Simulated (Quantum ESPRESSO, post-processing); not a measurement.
# 1T-SnS2, 1 layer: a series in the share of short-range exact exchange, part 2 of 2

Aim: how the results for 1T-SnS2, 1 layer change with the share of short-range exact exchange.

Quantum ESPRESSO 7.5; plane-wave DFT, PBE, SG15 norm-conserving pseudopotentials.

So far. Step 2 (Relaxing cell and ions of the reference):  The last row is no step: it is a fresh SCF in the final cell with a new plane-wave basis, +5 meV from the row before.

### 3. Self-consistent run, 0

The self-consistent run of this member.

Level of this step: plane-wave DFT, PBE, SG15 norm-conserving pseudopotentials (Quantum ESPRESSO 7.5).

Input file m0.scf.in:

```
&control
  prefix = 'm0.scf'
  outdir = './out'
  pseudo_dir = './pseudo'
  calculation = 'scf'
  tprnfor = .true.
/
&system
  ibrav = 0
  nat = 3
  ntyp = 2
  ecutwfc = 60
  ecutrho = 240
  occupations = 'fixed'
  nbnd = 16
/
&electrons
  conv_thr = 1e-08
  mixing_beta = 0.6
  electron_maxstep = 120
/
ATOMIC_SPECIES
  S   32.0600  S_ONCV_PBE-1.2.upf
  Sn  118.7100  Sn_ONCV_PBE-1.2.upf
CELL_PARAMETERS angstrom
  3.67877407100000 0.00000000000000 0.00000000000000
  -1.83938703500000 3.18591180000000 0.00000000000000
  0.00000000000000 0.00000000000000 16.81516684300000
ATOMIC_POSITIONS crystal
  S   0.666666666700 0.333333333300 0.411618524900
  Sn  0.000000000000 0.000000000000 0.500000000000
  S   0.333333333300 0.666666666700 0.588381475100
K_POINTS automatic
  9 9 1 0 0 0
```

Command:

```sh
OMP_NUM_THREADS=1 mpirun -n 4 pw.x -nk 4 -in m0.scf.in > m0.scf.out
```

What it wrote:

```text
[banner, memory and clock lines left out]
Program PWSCF v.7.5 starts
[citation notice left out]

[...]
Message from routine setup:
[...]
bravais-lattice index     =            0
     lattice parameter (alat)  =       6.9519  a.u.
     unit-cell volume          =    1329.9480 (a.u.)^3
     number of atoms/cell      =            3
     number of atomic types    =            2
     number of electrons       =        26.00
     number of Kohn-Sham states=           16
     kinetic-energy cutoff     =      60.0000  Ry
     charge density cutoff     =     240.0000  Ry
     scf convergence threshold =      1.0E-08
     mixing beta               =       0.6000
     number of iterations used =            8  plain     mixing
     Exchange-correlation= PBE
                           (   1   4   3   4   0   0   0)

[...]
PseudoPot. # 1 for S  read from file:
     ./pseudo/S_ONCV_PBE-1.2.upf
     Pseudo is Norm-conserving, Zval =  6.0
     Generated using ONCVPSP code by D. R. Hamann
     Using radial grid of  602 points,  4 beta functions with:
                l(1) =   0
                l(2) =   0
                l(3) =   1
                l(4) =   1

     PseudoPot. # 2 for Sn read from file:
     ./pseudo/Sn_ONCV_PBE-1.2.upf
     Pseudo is Norm-conserving, Zval = 14.0
     Generated using ONCVPSP code by D. R. Hamann
     Using radial grid of  602 points,  6 beta functions with:
                l(1) =   0
                l(2) =   0
                l(3) =   1
                l(4) =   1
                l(5) =   2
                l(6) =   2

     atomic species   valence    mass     pseudopotential
     S                 6.00    32.06000     S ( 1.00)
     Sn               14.00   118.71000     Sn( 1.00)

     12 Sym. Ops., with inversion, found

[...]
number of k points=    12
[...]
Dense  grid:    83593 G-vectors     FFT dimensions: (  36,  36, 160)

     Initial potential from superposition of free atoms

     starting charge      25.8927, renormalised to      26.0000

     negative rho (up, down):  1.612E-04 0.000E+00
     Starting wfcs are random

     per-process dynamical memory:    58.7 Mb

     Self-consistent Calculation

     iteration #  1     ecut=    60.00 Ry     beta= 0.60
     Davidson diagonalization with overlap
     ethr =  1.00E-02,  avg # of iterations = 10.8

     Threshold (ethr) on eigenvalues was too large:
     Diagonalizing with lowered threshold

     Davidson diagonalization with overlap
     ethr =  6.80E-04,  avg # of iterations =  2.3

     negative rho (up, down):  1.173E-05 0.000E+00

     total energy              =    -161.56679679 Ry
     estimated scf accuracy    <       0.17156409 Ry

     iteration #  2     ecut=    60.00 Ry     beta= 0.60
[...]
negative rho (up, down):  5.788E-06 0.000E+00

[...]
total energy              =    -161.61095369 Ry
     estimated scf accuracy    <       0.09963333 Ry

     iteration #  3     ecut=    60.00 Ry     beta= 0.60
[...]
negative rho (up, down):  1.613E-06 0.000E+00

[...]
total energy              =    -161.63233791 Ry
     estimated scf accuracy    <       0.00275461 Ry

     iteration #  4     ecut=    60.00 Ry     beta= 0.60
[...]
total energy              =    -161.63277687 Ry
     estimated scf accuracy    <       0.00031376 Ry

     iteration #  5     ecut=    60.00 Ry     beta= 0.60
[...]
total energy              =    -161.63280578 Ry
     estimated scf accuracy    <       0.00001468 Ry

     iteration #  6     ecut=    60.00 Ry     beta= 0.60
[...]
total energy              =    -161.63280978 Ry
     estimated scf accuracy    <       0.00000071 Ry

     iteration #  7     ecut=    60.00 Ry     beta= 0.60
[...]
total energy              =    -161.63281001 Ry
     estimated scf accuracy    <       0.00000004 Ry

     iteration #  8     ecut=    60.00 Ry     beta= 0.60
[...]
End of self-consistent calculation

          k = 0.0000 0.0000 0.0000 ( 10489 PWs)   bands (ev):

   -22.8271 -22.8271 -22.7786 -22.7592 -22.7592 -15.3274 -13.6167  -6.8790
    -2.8020  -2.4340  -2.4340  -2.0798  -2.0798   0.3795   1.8825   3.4817

          k = 0.0000 0.1283 0.0000 ( 10475 PWs)   bands (ev):

   -22.8332 -22.8199 -22.7736 -22.7642 -22.7594 -15.1944 -13.5219  -6.9171
    -3.3440  -2.7938  -2.7405  -2.5696  -1.9874   0.8124   2.4740   3.3346

[...]
highest occupied, lowest unoccupied level (ev):    -1.9874   -0.3699

!    total energy              =    -161.63281002 Ry
     estimated scf accuracy    <          2.9E-09 Ry

     The total energy is the sum of the following terms:
     one-electron contribution =    -659.80234887 Ry
     hartree contribution      =     333.02622581 Ry
     xc contribution           =     -23.74525157 Ry
     ewald contribution        =     188.88856462 Ry

     convergence has been achieved in   8 iterations

     Forces acting on atoms (cartesian axes, Ry/au):

     atom    1 type  1   force =     0.00000000    0.00000000   -0.00007521
     atom    2 type  2   force =     0.00000000    0.00000000    0.00000000
     atom    3 type  1   force =     0.00000000    0.00000000    0.00007521

     Total force =     0.000106     Total SCF correction =     0.000097
     SCF correction compared to forces is large: reduce conv_thr to get better values

[...]
```

Run time: 11 s. Hardware: 4 MPI ranks of Arm Neoverse V1, shared host; peak memory 0.4 GiB; 43 s of CPU time.

Read from the output:

| Property | Result |
| --- | --- |
| free energy | -2199.1264 eV |
| valence top, on the run's zero | -1.987 eV |
| conduction bottom, on the run's zero | -0.3699 eV |
| gap by band count | 1.618 eV |

### 4. Potential by pp.x, 0

plot_num = 11 writes the bare and Hartree potential, from which vacuum levels or, in a crystal, the mean potential are read.

Input file m0.pot.in:

```
&inputpp
  prefix = 'm0.scf'
  outdir = './out'
  filplot = 'm0.pot.dat'
  plot_num = 11
/
```

Command:

```sh
OMP_NUM_THREADS=1 mpirun -n 4 pp.x -in m0.pot.in > m0.pot.out
```

What it wrote:

```text
[banner, memory and clock lines left out]
Program POST-PROC v.7.5 starts

          URL

     ./out/m0.scf.save/

     IMPORTANT: XC functional enforced from input :
     Exchange-correlation= PBE
                           (   1   4   3   4   0   0   0)
     Any further DFT definition will be discarded
     Please, verify this is what you really want

     Calling punch_plot, plot_num =  11
     Writing data to file  m0.pot.dat
     Message from routine chdens:
     namelist plot not found or invalid, exiting
```

It took 0.73 s on 4 MPI ranks; peak memory 0.09 GiB; 2.6 s of CPU time.

Read from the output:

| Property | Result |
| --- | --- |
| potential in the middle of the vacuum, over the valence top | 6.792 eV |

Electrostatic potential energy of an electron; zero at the highest filled level of the SCF mesh. Table of potential energy, planar mean by z:

| z (Å) | potential energy, planar mean (eV) |
| --- | --- |
| 0.0 | 6.79 |
| 0.5 | 6.79 |
| 1.0 | 6.79 |
| 1.5 | 6.79 |
| 2.0 | 6.79 |
| 2.5 | 6.79 |
| 3.0 | 6.79 |
| 3.5 | 6.79 |
| 4.0 | 6.79 |
| 4.5 | 6.77 |
| 5.0 | 6.69 |
| 5.5 | 6.32 |
| 6.0 | 4.58 |
| 6.5 | -2.90 |
| 7.0 | -15.0 |
| 7.5 | -4.13 |
| 8.0 | -7.84 |
| 8.5 | -12.2 |
| 9.0 | -5.12 |
| 9.5 | -6.62 |
| 10.0 | -14.0 |
| 10.5 | 1.06 |
| 11.0 | 5.54 |
| 11.5 | 6.53 |
| 12.0 | 6.74 |
| 12.5 | 6.78 |
| 13.0 | 6.79 |
| 13.5 | 6.79 |
| 14.0 | 6.79 |
| 14.5 | 6.79 |
| 15.0 | 6.79 |
| 15.5 | 6.79 |
| 16.0 | 6.79 |
| 16.5 | 6.79 |

### 5. Self-consistent run, 0.1

Level of this step: plane-wave DFT, screened hybrid with 0.1 exact exchange, SG15 norm-conserving pseudopotentials (Quantum ESPRESSO 7.5). input_dft overrides the functional of the files.

m1.scf.in is the input of step 3 with these lines changed:

```diff
@@ -1,3 +1,3 @@
 &control
-  prefix = 'm0.scf'
+  prefix = 'm1.scf'
   outdir = './out'
@@ -15,2 +15,8 @@
   nbnd = 16
+  input_dft = 'hse'
+  exx_fraction = 0.1
+  nqx1 = 3
+  nqx2 = 3
+  nqx3 = 1
+  ecutfock = 60
 /
```

Command:

```sh
OMP_NUM_THREADS=1 mpirun -n 4 pw.x -nk 4 -in m1.scf.in > m1.scf.out
```

What it wrote:

```text
[banner, memory and clock lines left out]
Program PWSCF v.7.5 starts
[...]
Message from routine setup:
[...]
number of electrons       =        26.00
     number of Kohn-Sham states=           16
     kinetic-energy cutoff     =      60.0000  Ry
     charge density cutoff     =     240.0000  Ry
[...]
number of k points=    12
[...]
Dense  grid:    83593 G-vectors     FFT dimensions: (  36,  36, 160)
[...]
negative rho (up, down):  1.612E-04 0.000E+00
     Starting wfcs are random
[...]
negative rho (up, down):  1.173E-05 0.000E+00
[...]
estimated scf accuracy    <       0.17156409 Ry
[...]
negative rho (up, down):  5.788E-06 0.000E+00
[...]
estimated scf accuracy    <       0.09963333 Ry
[...]
negative rho (up, down):  1.613E-06 0.000E+00
[...]
estimated scf accuracy    <       0.00275461 Ry
[...]
estimated scf accuracy    <       0.00031376 Ry
[...]
estimated scf accuracy    <       0.00001468 Ry
[...]
estimated scf accuracy    <       0.00000071 Ry
[...]
estimated scf accuracy    <       0.00000004 Ry
[...]
highest occupied, lowest unoccupied level (ev):    -1.9874   -0.3699
!    total energy              =    -161.63281002 Ry
     estimated scf accuracy    <          2.9E-09 Ry
     convergence has been achieved in   8 iterations
[...]
estimated scf accuracy    <       0.00021420 Ry
[...]
estimated scf accuracy    <       0.00001592 Ry
[...]
estimated scf accuracy    <       0.00000535 Ry
[...]
estimated scf accuracy    <       0.00000022 Ry
[...]
highest occupied, lowest unoccupied level (ev):    -2.2199   -0.3323
!    total energy              =    -161.38415775 Ry
     estimated scf accuracy    <          7.2E-09 Ry
     convergence has been achieved in   5 iterations
[...]
estimated scf accuracy    <       0.00000050 Ry
[...]
estimated scf accuracy    <       0.00000011 Ry
[...]
estimated scf accuracy    <       0.00000003 Ry
[...]
highest occupied, lowest unoccupied level (ev):    -2.2209   -0.3280
!    total energy              =    -161.38418968 Ry
     estimated scf accuracy    <          3.2E-10 Ry
     convergence has been achieved in   4 iterations
[...]
highest occupied, lowest unoccupied level (ev):    -2.2209   -0.3277
!    total energy              =    -161.38418985 Ry
     estimated scf accuracy    <          2.9E-09 Ry
     convergence has been achieved in   1 iterations
[...]
!!   total energy              =    -161.38418985 Ry
[...]
Total force =     0.012765     Total SCF correction =     0.000001
[...]
```

It took 48 s on 4 MPI ranks; peak memory 3 GiB.

Read from the output:

- free energy: -2195.7438 eV
- valence top, on the run's zero: -2.221 eV
- conduction bottom, on the run's zero: -0.3277 eV
- gap by band count: 1.893 eV

### 6. Self-consistent run, 0.3

Level of this step: plane-wave DFT, screened hybrid with 0.3 exact exchange, SG15 norm-conserving pseudopotentials (Quantum ESPRESSO 7.5). input_dft overrides the functional of the files.

m5.scf.in is the input of step 5 with these lines changed:

```diff
@@ -1,3 +1,3 @@
 &control
-  prefix = 'm1.scf'
+  prefix = 'm5.scf'
   outdir = './out'
@@ -16,3 +16,3 @@
   input_dft = 'hse'
-  exx_fraction = 0.1
+  exx_fraction = 0.3
   nqx1 = 3
```

Command:

```sh
OMP_NUM_THREADS=1 mpirun -n 4 pw.x -nk 4 -in m5.scf.in > m5.scf.out
```

What it wrote:

```text
[banner, memory and clock lines left out]
Program PWSCF v.7.5 starts
[...]
Message from routine setup:
[...]
number of electrons       =        26.00
     number of Kohn-Sham states=           16
     kinetic-energy cutoff     =      60.0000  Ry
     charge density cutoff     =     240.0000  Ry
[...]
number of k points=    12
[...]
Dense  grid:    83593 G-vectors     FFT dimensions: (  36,  36, 160)
[...]
negative rho (up, down):  1.612E-04 0.000E+00
     Starting wfcs are random
[...]
negative rho (up, down):  1.173E-05 0.000E+00
[...]
estimated scf accuracy    <       0.17156409 Ry
[...]
negative rho (up, down):  5.788E-06 0.000E+00
[...]
estimated scf accuracy    <       0.09963333 Ry
[...]
negative rho (up, down):  1.613E-06 0.000E+00
[...]
estimated scf accuracy    <       0.00275461 Ry
[...]
estimated scf accuracy    <       0.00031376 Ry
[...]
estimated scf accuracy    <       0.00001468 Ry
[...]
estimated scf accuracy    <       0.00000071 Ry
[...]
estimated scf accuracy    <       0.00000004 Ry
[...]
highest occupied, lowest unoccupied level (ev):    -1.9874   -0.3699
!    total energy              =    -161.63281002 Ry
     estimated scf accuracy    <          2.9E-09 Ry
     convergence has been achieved in   8 iterations
[...]
estimated scf accuracy    <       0.00169577 Ry
[...]
estimated scf accuracy    <       0.00010409 Ry
[...]
estimated scf accuracy    <       0.00002756 Ry
[...]
estimated scf accuracy    <       0.00000113 Ry
[...]
estimated scf accuracy    <       0.00000003 Ry
[...]
highest occupied, lowest unoccupied level (ev):    -2.6839   -0.2586
!    total energy              =    -160.89091148 Ry
     estimated scf accuracy    <          2.2E-09 Ry
     convergence has been achieved in   6 iterations
[...]
estimated scf accuracy    <       0.00002674 Ry
[...]
estimated scf accuracy    <       0.00000456 Ry
[...]
estimated scf accuracy    <       0.00000099 Ry
[...]
highest occupied, lowest unoccupied level (ev):    -2.6926   -0.2262
!    total energy              =    -160.89163854 Ry
     estimated scf accuracy    <          9.6E-09 Ry
     convergence has been achieved in   4 iterations
[...]
estimated scf accuracy    <       0.00000110 Ry
[...]
estimated scf accuracy    <       0.00000025 Ry
[...]
estimated scf accuracy    <       0.00000004 Ry
[...]
highest occupied, lowest unoccupied level (ev):    -2.6928   -0.2206
!    total energy              =    -160.89165973 Ry
     estimated scf accuracy    <          3.1E-10 Ry
     convergence has been achieved in   4 iterations
[...]
estimated scf accuracy    <       0.00000007 Ry
[...]
estimated scf accuracy    <       0.00000001 Ry
[...]
highest occupied, lowest unoccupied level (ev):    -2.6928   -0.2198
!    total energy              =    -160.89166094 Ry
     estimated scf accuracy    <          2.3E-09 Ry
     convergence has been achieved in   3 iterations
[...]
highest occupied, lowest unoccupied level (ev):    -2.6925   -0.2194
!    total energy              =    -160.89166106 Ry
     estimated scf accuracy    <          4.5E-09 Ry
     convergence has been achieved in   1 iterations
[...]
highest occupied, lowest unoccupied level (ev):    -2.6929   -0.2197
!    total energy              =    -160.89166108 Ry
     estimated scf accuracy    <          6.0E-09 Ry
     convergence has been achieved in   1 iterations
[...]
!!   total energy              =    -160.89166108 Ry
[...]
Total force =     0.038486     Total SCF correction =     0.000235
[...]
```

Run time: 77 s. Hardware: 4 MPI ranks; peak memory 3 GiB.

This step gave:

```
free energy                          : -2189.0426 eV
valence top, on the run's zero       : -2.693 eV
conduction bottom, on the run's zero : -0.2197 eV
gap by band count                    : 2.473 eV
```

### 7. Self-consistent run, 0.4

Level of this step: plane-wave DFT, screened hybrid with 0.4 exact exchange, SG15 norm-conserving pseudopotentials (Quantum ESPRESSO 7.5). input_dft overrides the functional of the files.

m6.scf.in is the input of step 6 with these lines changed:

```diff
@@ -1,3 +1,3 @@
 &control
-  prefix = 'm5.scf'
+  prefix = 'm6.scf'
   outdir = './out'
@@ -16,3 +16,3 @@
   input_dft = 'hse'
-  exx_fraction = 0.3
+  exx_fraction = 0.4
   nqx1 = 3
```

Command:

```sh
OMP_NUM_THREADS=1 mpirun -n 4 pw.x -nk 4 -in m6.scf.in > m6.scf.out
```

What it wrote:

```text
[banner, memory and clock lines left out]
Program PWSCF v.7.5 starts
[...]
Message from routine setup:
[...]
number of electrons       =        26.00
     number of Kohn-Sham states=           16
     kinetic-energy cutoff     =      60.0000  Ry
     charge density cutoff     =     240.0000  Ry
[...]
number of k points=    12
[...]
Dense  grid:    83593 G-vectors     FFT dimensions: (  36,  36, 160)
[...]
negative rho (up, down):  1.612E-04 0.000E+00
     Starting wfcs are random
[...]
negative rho (up, down):  1.173E-05 0.000E+00
[...]
estimated scf accuracy    <       0.17156409 Ry
[...]
negative rho (up, down):  5.788E-06 0.000E+00
[...]
estimated scf accuracy    <       0.09963333 Ry
[...]
negative rho (up, down):  1.613E-06 0.000E+00
[...]
estimated scf accuracy    <       0.00275461 Ry
[...]
estimated scf accuracy    <       0.00031376 Ry
[...]
estimated scf accuracy    <       0.00001468 Ry
[...]
estimated scf accuracy    <       0.00000071 Ry
[...]
estimated scf accuracy    <       0.00000004 Ry
[...]
highest occupied, lowest unoccupied level (ev):    -1.9874   -0.3699
!    total energy              =    -161.63281002 Ry
     estimated scf accuracy    <          2.9E-09 Ry
     convergence has been achieved in   8 iterations
[...]
estimated scf accuracy    <       0.00283900 Ry
[...]
estimated scf accuracy    <       0.00015844 Ry
[...]
estimated scf accuracy    <       0.00003771 Ry
[...]
estimated scf accuracy    <       0.00000160 Ry
[...]
estimated scf accuracy    <       0.00000004 Ry
[...]
highest occupied, lowest unoccupied level (ev):    -2.9154   -0.2222
!    total energy              =    -160.64601006 Ry
     estimated scf accuracy    <          2.8E-09 Ry
     convergence has been achieved in   6 iterations
[...]
estimated scf accuracy    <       0.00006753 Ry
[...]
estimated scf accuracy    <       0.00000949 Ry
[...]
estimated scf accuracy    <       0.00000211 Ry
[...]
estimated scf accuracy    <       0.00000002 Ry
[...]
highest occupied, lowest unoccupied level (ev):    -2.9302   -0.1686
!    total energy              =    -160.64760168 Ry
     estimated scf accuracy    <          3.2E-09 Ry
     convergence has been achieved in   5 iterations
[...]
estimated scf accuracy    <       0.00000488 Ry
[...]
estimated scf accuracy    <       0.00000119 Ry
[...]
estimated scf accuracy    <       0.00000012 Ry
[...]
highest occupied, lowest unoccupied level (ev):    -2.9312   -0.1577
!    total energy              =    -160.64767009 Ry
     estimated scf accuracy    <          1.1E-09 Ry
     convergence has been achieved in   4 iterations
[...]
estimated scf accuracy    <       0.00000038 Ry
[...]
estimated scf accuracy    <       0.00000008 Ry
[...]
estimated scf accuracy    <       0.00000001 Ry
[...]
highest occupied, lowest unoccupied level (ev):    -2.9311   -0.1552
!    total energy              =    -160.64767562 Ry
     estimated scf accuracy    <          6.9E-11 Ry
     convergence has been achieved in   4 iterations
[...]
estimated scf accuracy    <       0.00000004 Ry
[...]
highest occupied, lowest unoccupied level (ev):    -2.9309   -0.1544
!    total energy              =    -160.64767625 Ry
     estimated scf accuracy    <          6.8E-09 Ry
     convergence has been achieved in   2 iterations
[...]
estimated scf accuracy    <       0.00000003 Ry
[...]
estimated scf accuracy    <       0.00000001 Ry
[...]
highest occupied, lowest unoccupied level (ev):    -2.9309   -0.1545
!    total energy              =    -160.64767635 Ry
     estimated scf accuracy    <          6.7E-11 Ry
     convergence has been achieved in   3 iterations
[...]
highest occupied, lowest unoccupied level (ev):    -2.9309   -0.1544
!    total energy              =    -160.64767638 Ry
     estimated scf accuracy    <          1.1E-09 Ry
     convergence has been achieved in   1 iterations
[...]
!!   total energy              =    -160.64767638 Ry
[...]
Total force =     0.051394     Total SCF correction =     0.000070
[...]
```

Wall time 91 s (4 MPI ranks); peak memory 3 GiB.

Numbers from this step:

* free energy: -2185.7230 eV
* valence top, on the run's zero: -2.931 eV
* conduction bottom, on the run's zero: -0.1544 eV
* gap by band count: 2.776 eV

### 8. The series side by side

The series in one table:

| the share of short-range exact exchange (0.25 is HSE06, 0 is PBE) | gap on the mesh (eV) | vacuum level over the valence top (eV) |
| --- | --- | --- |
| 0 | 1.618 | 6.792 |
| 0.1 | 1.893 | 7.023 |
| 0.15 | 2.035 | 7.14 |
| 0.2 | 2.179 | 7.256 |
| 0.25 | 2.325 | 7.374 |
| 0.3 | 2.473 | 7.491 |
| 0.4 | 2.776 | 7.727 |

### 9. Worked from the printed numbers

A line through all members has gap = 1.606 + 2.898 α eV and misses single members by up to 0.012 eV; a gap of 2.12 eV, 0.5 above the first member's, would need α = (2.12 − 1.606)/2.898 = 0.18.

### 10. What came out

```json
{"gap at a share of 0.25 (HSE06)": "2.32 eV", "gap on the mesh, at 0 and at 0.4": "1.62, 2.78 eV", "vacuum level over the valence top, at 0 and at 0.4": "6.79, 7.73 eV"}
```

In words: The series holds 7 members; gap at a share of 0.25 (HSE06): 2.32 eV. From 0 to 0.4 the gap on the mesh rises from 1.62 to 2.78 eV. From 0 to 0.4 the vacuum level over the valence top rises from 6.79 to 7.73 eV. The valence top sinks by 2.34 eV and the gap opens by 2.90 eV per unit share, so the valence top carries 81 % of the opening. Gaps are those of the mesh; no spin-orbit coupling; the q mesh was not tested; the geometry stays that of PBE.

[Logs are printed without paths, hosts, clocks, repeated set-up lines and the standing remarks that a program may print on its own settings, such as how far it seeks lower states.]

[Hosts, paths, dates, database ids (printed as entryN), source tags and the programs' standing remarks are cut or masked in the printed files.]

[Maps of the electrostatic potential energy from the unnamed code leave out the sawtooth potential of an applied field or a dipole correction, so their vacuum need not be flat; planar profiles and work functions include it.]
